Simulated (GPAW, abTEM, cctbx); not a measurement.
## MgI2: the scripts behind a bonding study

Short scripts, each with its output. The structure was built from the CdI2 structure type, with a starting volume within about 10 % of a database entry's, and then relaxed; it need not be the stable form.

### 1. Relax the structure

```text
cell
1.0
     4.350611285    0.000000000    0.000000000
    -2.175305642    3.767739895    0.000000000
     0.000000000    0.000000000    6.999062914
Mg I
1 2
Direct
0.000000000 0.000000000 0.000000000
0.333333333 0.666666667 0.250000000
0.666666667 0.333333333 0.750000000
```

```python
from ase.constraints import FixSymmetry
from ase.filters import FrechetCellFilter
from ase.io import read, write
from ase.optimize import BFGS
from ase.parallel import parprint
from gpaw import GPAW, PW, FermiDirac

atoms = read("start.vasp")
atoms.set_constraint(FixSymmetry(atoms))
atoms.calc = GPAW(mode=PW(570), xc="PBE", kpts={"size": (4, 4, 2), "gamma": True},
                 occupations=FermiDirac(0.05), maxiter=120, symmetry={"tolerance": 1e-5}, txt="relax.txt")
BFGS(FrechetCellFilter(atoms), maxstep=0.15).run(fmax=0.03, steps=40)
parprint("cell  %.4f %.4f %.4f  %.2f %.2f %.2f" % tuple(atoms.cell.cellpar()))
parprint("volume %.3f A^3, largest force %.3f eV/A, largest stress %.2f GPa" % (atoms.get_volume(), abs(atoms.get_forces()).max(), 160.218 * abs(atoms.get_stress()).max()))
atoms.set_constraint()
write("relaxed.vasp", atoms, direct=True)
```

```console
$ OMP_NUM_THREADS=1 gpaw python run.py > gpaw.log
```

```text
      Step        Energy          fmax
BFGS:    0       -7.684387        0.588906
BFGS:    1       -7.704379        0.531873
BFGS:    2       -7.778795        0.259073
BFGS:    3       -7.781038        0.157628
BFGS:    4       -7.781566        0.154552
BFGS:    5       -7.796136        0.083963
BFGS:    6       -7.796785        0.081960
BFGS:    7       -7.797703        0.098471
BFGS:    8       -7.800025        0.114879
BFGS:    9       -7.803759        0.107406
BFGS:   10       -7.807628        0.061035
BFGS:   11       -7.808827        0.015578
cell  4.2155 4.2155 7.7967  90.00 90.00 120.00
volume 119.989 A^3, largest force 0.000 eV/A, largest stress 0.06 GPa
```

Time: 3.1 min on 1 core of Intel(R) Xeon(R) Processor @ 2.80GHz (Skylake/Cascade Lake) (shared host), peak memory 0.23 GiB.

### 2. Build the all-electron density and subtract free atoms

```text
cell
1.0
     4.215519660    0.000000000    0.000000000
    -2.107759830    3.650747120    0.000000000
     0.000000000    0.000000000    7.796679340
I Mg
2 1
Direct
0.333333330 0.666666670 0.214014060
0.666666670 0.333333330 0.785985940
0.000000000 0.000000000 0.000000000
```

```python
import numpy as np
from ase.io import read
from ase.units import Bohr
from gpaw import GPAW, PW, FermiDirac
from gpaw.calculator import GPAW as OldGPAW
from gpaw.mpi import serial_comm, world
from scipy.special import erfc
from scipy.spatial import cKDTree

atoms = read("cell.vasp")
atoms.calc = GPAW(mode=PW(450), xc="PBE", kpts={"size": (5, 5, 3), "gamma": True},
                 occupations=FermiDirac(0.05), maxiter=120, symmetry={"tolerance": 1e-5}, txt="scf.txt")
atoms.get_potential_energy()
rho = atoms.calc.get_all_electron_density(gridrefinement=2)
moments = atoms.get_magnetic_moments() if atoms.calc.get_number_of_spins() == 2 else np.zeros(len(atoms))
total = atoms.get_magnetic_moment() if moments.any() else 0.0
if world.rank == 0:
    free = OldGPAW(mode=PW(450), xc="PBE", txt=None, communicator=serial_comm)
    neutral = atoms.copy()
    neutral.set_initial_magnetic_moments(None)
    free.initialize(neutral)
    free.set_positions(neutral)
    drho = rho - free.get_all_electron_density(gridrefinement=2)
    # GPAW starts from confined atoms: exchange their smooth part for that of the datasets' free atoms
    h = np.stack(np.meshgrid(*[np.fft.fftfreq(n, 1 / n) for n in drho.shape], indexing="ij"), -1)
    gabs = np.linalg.norm(h @ atoms.cell.reciprocal(), axis=-1)
    tails = np.fft.fftn(free.get_pseudo_density(gridrefinement=2))
    g, form, v0 = np.linspace(0, gabs.max(), 1500), {}, 0
    for e in set(atoms.symbols):
        idx = atoms.symbols.search(e)
        d = free.setups[idx[0]].data
        r, w = d.rgd.r_g * Bohr, d.rgd.r_g**2 * d.rgd.dr_g
        j0 = np.sinc(2 * g[:, None] * r)
        smooth = sum(f * p**2 for f, p in zip(d.f_j, d.phit_jg)) + np.sqrt(4 * np.pi) * d.nct_g
        full = sum(f * p**2 for f, p in zip(d.f_j, d.phi_jg)) + np.sqrt(4 * np.pi) * d.nc_g
        phase = sum(np.exp(-2j * np.pi * h @ s) for s in atoms.get_scaled_positions()[idx])
        tails -= np.interp(gabs, g, j0 @ (smooth * w)) * phase * drho.size / atoms.get_volume()
        form[e] = j0 @ (full * w)
        v0 += 2 * np.pi / 3 * 14.3996 * (full * w * r**2).sum() * len(idx)  # V A^3
    tails *= 0.5 * erfc((gabs - 1.8) / 0.25)  # the tails differ at long wavelengths alone
    drho += np.fft.ifftn(tails).real  # crystal minus superposed spherical free atoms
    np.save("drho.npy", drho)
    dv = atoms.get_volume() / drho.size
    print("grid", drho.shape, " electrons %.3f" % (rho.sum() * dv), " moved by bonding %.3f e" % (abs(drho).sum() * dv / 2))
    pts = np.indices(drho.shape).reshape(3, -1).T / drho.shape @ atoms.cell
    shifts = (np.indices((3, 3, 3)).reshape(3, -1).T - 1) @ atoms.cell
    images = (atoms.positions[None] + shifts[:, None]).reshape(-1, 3)
    dist, idx = cKDTree(images).query(pts, k=4)
    out = drho.ravel()[dist[:, 0] > 0.5]
    print("deformation density beyond 0.5 A of the nuclei: max %.3f, min %.3f e/A^3" % (out.max(), out.min()))
    tie = dist < dist[:, :1] + 1e-4
    q = -np.bincount((idx % len(atoms))[tie], (drho.ravel()[:, None] / tie.sum(1, keepdims=True) * tie)[tie], len(atoms)) * dv
    print("atom        x       y       z   Voronoi charge  moment")
    for a, s, c, m in zip(atoms, atoms.get_scaled_positions(), q, moments):
        print("%-2s%-3d %7.4f %7.4f %7.4f %10.3f %10.2f" % (a.symbol, a.index + 1, *s, c, m))
    np.savez("free.npz", g=g, **form)
    print("mean inner potential of superposed free atoms %.3f V" % (v0 / atoms.get_volume()))
    print("total magnetic moment %.3f muB" % total)
```

```console
$ OMP_NUM_THREADS=1 gpaw python run.py > gpaw.log
```

```text
grid (42, 42, 80)  electrons 118.000  moved by bonding 0.485 e
deformation density beyond 0.5 A of the nuclei: max 0.062, min -0.051 e/A^3
atom        x       y       z   Voronoi charge  moment
I 1    0.3333  0.6667  0.2140     -0.144       0.00
I 2    0.6667  0.3333  0.7860     -0.144       0.00
Mg3    0.0000  0.0000  0.0000      0.287       0.00
mean inner potential of superposed free atoms 10.668 V
total magnetic moment 0.000 muB
```

Time: 30 s.

### 3. Fourier-transform the difference

```python
from cctbx import adptbx, crystal, miller, xray
from cctbx.eltbx import tiny_pse
import numpy as np

cs = crystal.symmetry(unit_cell=(4.2155, 4.2155, 7.7967, 90, 90, 120), space_group_symbol='Hall: -P 3 2"')  # P-3m1
atoms = [  # label, site, U (iso, or U11 U22 U33 U12 U13 U23 in A^2), occupancy
    ("I1", (1/3, 2/3, 0.21401), 0.0000, 1),
    ("Mg1", (0, 0, 0), 0.0000, 1),
]
xs = xray.structure(crystal_symmetry=cs)
for label, site, u, occ in atoms:
    u = adptbx.u_cif_as_u_star(cs.unit_cell(), u) if isinstance(u, tuple) else u
    xs.add_scatterer(xray.scatterer(label, site=site, u=u, occupancy=occ))
xs.scattering_type_registry(table="wk1995")
drho = np.load("drho.npy")
T = np.array([[1, 0, 0], [0, 1, 0], [0, 0, 1]])  # conventional axes in terms of the primitive ones
dF = np.fft.ifftn(drho) * 119.98931  # electrons a conventional cell, indexed by primitive hkl
ms = miller.build_set(cs, anomalous_flag=False, d_min=0.9).sort("resolution")
iam = ms.structure_factors_from_scatterers(xs, algorithm="direct").f_calc()
p1 = xs.expand_to_p1()
z = np.array([tiny_pse.table(sc.scattering_type).atomic_number() for sc in p1.scatterers()])
x = np.array(p1.sites_frac())
free = np.load("free.npz")
print("static structure factors of the conventional cell: F in electrons, V (Mott-Bethe) in volts")
print("   h  k  l      d  |F| table  |F| free   |F| DFT   change   |V| free  |V| DFT  change %")
for h, d, table in list(zip(ms.indices(), ms.d_spacings().data(), iam.data()))[:16]:
    df = dF[tuple(np.rint(np.linalg.solve(T, h)).astype(int))]
    phase = np.exp(2j * np.pi * x @ h)
    f = sum(np.interp(1 / d, free["g"], free[sc.scattering_type]) * p for sc, p in zip(p1.scatterers(), phase))
    fz = (z * phase).sum()
    c = 14.3996 * d * d / (np.pi * cs.unit_cell().volume())
    v0, v1 = abs(fz - f) * c, abs(fz - f - df) * c
    print("%4d%3d%3d %7.4f %9.3f %9.3f %9.3f %8.3f %9.3f %8.3f %8s" % (h + (d, abs(table), abs(f), abs(f + df), abs(f + df) - abs(f), v0, v1, "%.1f" % (100 * (v1 / v0 - 1)) if v0 > 0.02 else "-")))
```

```console
$ python run.py
```

```text
static structure factors of the conventional cell: F in electrons, V (Mott-Bethe) in volts
   h  k  l      d  |F| table  |F| free   |F| DFT   change   |V| free  |V| DFT  change %
   0  0  1  7.7967    34.221    34.250    34.220   -0.029     3.522    3.590      1.9
   0  0  2  3.8983    75.052    75.061    75.246    0.185     4.808    4.700     -2.2
   1  0  0  3.6507    36.882    36.879    37.068    0.189     2.098    2.002     -4.6
   1  0  1  3.3062    77.750    77.781    78.044    0.263     4.829    4.719     -2.3
   1  0 -1  3.3062    76.255    76.310    76.302   -0.008     5.540    5.544      0.1
   1  0  2  2.6647    15.062    15.062    14.900   -0.162     1.219    1.263      3.6
   1  0 -2  2.6647    80.372    80.417    80.403   -0.014     5.254    5.258      0.1
   0  0  3  2.5989    44.913    44.957    45.157    0.201     2.467    2.416     -2.1
   1  0  3  2.1172    87.539    87.571    87.449   -0.122     4.993    5.014      0.4
   1  0 -3  2.1172    20.674    20.714    20.698   -0.015     0.942    0.944      0.3
   1  1  0  2.1077    88.361    88.394    88.281   -0.112     5.024    5.043      0.4
   1  1  1  2.0347    25.875    25.863    25.777   -0.086     1.566    1.580      0.9
   0  0  4  1.9492    56.156    56.159    56.017   -0.141     3.099    3.120      0.7
   1  1  2  1.8541    60.973    61.029    60.990   -0.039     2.930    2.935      0.2
   2  0  0  1.8254    30.245    30.287    30.342    0.055     1.364    1.357     -0.5
   2  0 -1  1.7773    64.273    64.323    64.195   -0.127     3.019    3.035      0.5
```

Time: 0.76 s.

### 4. Rock the beam across one reflection

```python
import abtem
import numpy as np
from ase.build import make_supercell
from ase.io import read

abtem.config.set({"dask.lazy": False, "fft": "fftw", "diagnostics.progress_bar": False})
M = [[0, 1, 0], [0, 0, 1], [2, 1, 0]]  # rows: x, y and beam direction in the primitive cell's axes
unit = make_supercell(read("cell.vasp"), M)
unit.set_cell(list(unit.cell.lengths()) + [90, 90, 90], scale_atoms=True)
unit.positions[:, 2] += 0.6085  # keeps atomic planes off the slice boundaries
unit.wrap()
slab = unit * (1, 1, 96)
print(slab.get_chemical_formula(), "| box %.2f x %.2f x %.2f A" % tuple(slab.cell.lengths()))

# change of the potential by bonding, from the DFT deformation density (Poisson's equation term by term)
drho = np.load("drho.npy")
prim = read("cell.vasp")
h = np.stack(np.meshgrid(*[np.fft.fftfreq(n, 1 / n) for n in drho.shape], indexing="ij"), -1).reshape(-1, 3).astype(int)
g2 = ((h @ prim.cell.reciprocal()) ** 2).sum(1)
keep = (g2 > 0) & (g2 < 2.5**2)
shape = (94, 174, 42)
vg = np.zeros(shape, complex)
hm = h[keep] @ np.array(M).T
move = np.exp(-2j * np.pi * hm[:, 2] * (0.6085 / unit.cell[2, 2] - 0.5 / shape[2]))  # the same shift, sampled at mid-points
vg[tuple(hm.T % np.array(shape)[:, None])] = -14.3996 / np.pi * (np.fft.fftn(drho).ravel() / drho.size)[keep] / g2[keep] * move
dV = np.fft.ifftn(vg).real * vg.size
dV = dV.reshape(94, 174, 6, 7).mean(3) * unit.cell[2, 2] / 6  # V A, projected in each slice
dV = np.tile(dV.transpose(2, 0, 1), (96, 1, 1))


def build(atoms):
    p = abtem.Potential(atoms, gpts=(94, 174), slice_thickness=[slab.cell[2, 2] / 576] * 576,
                        parametrization="lobato", projection="infinite", exit_planes=144).build()
    p.array[:] += BONDING * dV
    return p


def potentials():
    yield build(slab)  # atoms at rest


for label, BONDING in (("IAM", 0.0), ("DFT", 1.0)):
    print("=====", label)
    potential = build(slab)
    print("grid", potential.gpts, "slices", potential.num_slices)
    thickness = potential.exit_thicknesses
    h = np.array(M) @ np.linalg.solve(np.array([[1, 0, 0], [0, 1, 0], [0, 0, 1]]), [0, 0, 1])
    ix, iy = round(h[0]) * 1, round(h[1]) * 1
    gxy = h[:2] / unit.cell.lengths()[:2]
    along = gxy / np.hypot(*gxy)
    across = np.array([-along[1], along[0]])
    bragg = 500 * abtem.PlaneWave(energy=300000).wavelength * np.hypot(*gxy)
    print("Bragg angle %.3f mrad; beam tilted 55 mrad off the zone axis across the row" % bragg)
    print("dark-field intensity of 0 0 1 against tilt along the row, in Bragg angles")
    print("  t (A)" + "".join("%8.2f" % s for s in [0.2, 0.4, 0.6, 0.8, 1.0, 1.2, 1.4, 1.6, 1.8, 2.0, 2.2, 2.4, 2.6]))
    rows = []
    row = [(n * ix, n * iy) for n in range(-8, 9)]
    for s in [0.2, 0.4, 0.6, 0.8, 1.0, 1.2, 1.4, 1.6, 1.8, 2.0, 2.2, 2.4, 2.6]:
        tilt = -s * bragg * along + 55 * across
        dp = abtem.PlaneWave(energy=300000, tilt=tuple(tilt)).multislice(potential).diffraction_patterns(max_angle="valid").array
        rows.append(dp[:, dp.shape[1] // 2 + ix, dp.shape[2] // 2 + iy])
        if s == 1.0:
            cx, cy = dp.shape[1] // 2, dp.shape[2] // 2
            share = sum(dp[:, cx + i, cy + j] for i, j in row if abs(i) < cx and abs(j) < cy) / dp.sum(axis=(1, 2))
            total = dp.sum(axis=(1, 2))
    for t, a in list(zip(thickness, np.array(rows).T))[1:]:
        print("%7.1f" % t + "".join("%8.4f" % v for v in a))
    print("at the Bragg tilt, share in the row:", share[1:].round(3).tolist(), "total:", total[1:].round(3).tolist())
```

```console
$ python run.py
```

```text
I384Mg192 | box 4.22 x 7.80 x 700.94 A
===== IAM
grid (94, 174) slices 576
Bragg angle 1.263 mrad; beam tilted 55 mrad off the zone axis across the row
dark-field intensity of 0 0 1 against tilt along the row, in Bragg angles
  t (A)    0.20    0.40    0.60    0.80    1.00    1.20    1.40    1.60    1.80    2.00    2.20    2.40    2.60
  175.2  0.1035  0.1042  0.1047  0.1050  0.1050  0.1049  0.1047  0.1044  0.1039  0.1032  0.1024  0.1015  0.1005
  350.5  0.0950  0.0982  0.1004  0.1014  0.1013  0.1004  0.0987  0.0957  0.0912  0.0867  0.0830  0.0798  0.0770
  525.7  0.1155  0.1054  0.1091  0.1173  0.1221  0.1191  0.1118  0.1091  0.1216  0.1488  0.1763  0.1888  0.1904
  700.9  0.1683  0.1721  0.1831  0.1909  0.1961  0.1965  0.1873  0.1711  0.1595  0.1775  0.2234  0.2510  0.2497
at the Bragg tilt, share in the row: [0.9240000247955322, 0.8809999823570251, 0.8769999742507935, 0.8370000123977661] total: [0.9940000176429749, 0.9879999756813049, 0.9829999804496765, 0.9739999771118164]
===== DFT
grid (94, 174) slices 576
Bragg angle 1.263 mrad; beam tilted 55 mrad off the zone axis across the row
dark-field intensity of 0 0 1 against tilt along the row, in Bragg angles
  t (A)    0.20    0.40    0.60    0.80    1.00    1.20    1.40    1.60    1.80    2.00    2.20    2.40    2.60
  175.2  0.1097  0.1104  0.1109  0.1112  0.1112  0.1111  0.1109  0.1105  0.1100  0.1093  0.1084  0.1074  0.1063
  350.5  0.1054  0.1090  0.1115  0.1126  0.1124  0.1114  0.1095  0.1060  0.1011  0.0960  0.0918  0.0882  0.0849
  525.7  0.1157  0.1062  0.1100  0.1182  0.1230  0.1201  0.1130  0.1102  0.1222  0.1484  0.1745  0.1857  0.1865
  700.9  0.1646  0.1673  0.1795  0.1888  0.1948  0.1951  0.1845  0.1671  0.1564  0.1778  0.2266  0.2547  0.2525
at the Bragg tilt, share in the row: [0.925000011920929, 0.8809999823570251, 0.8769999742507935, 0.8349999785423279] total: [0.9940000176429749, 0.9879999756813049, 0.9829999804496765, 0.9739999771118164]
```

Time: 2.5 min.

[Outputs are excerpts: Python notices, other lines and further rows are left out; steps that failed or that the build refused (PBEsol, TPSS) are not shown.]

[Logs are printed without paths, hosts, clocks, repeated set-up lines and the standing remarks that a program may print on its own settings, such as how far it seeks lower states.]
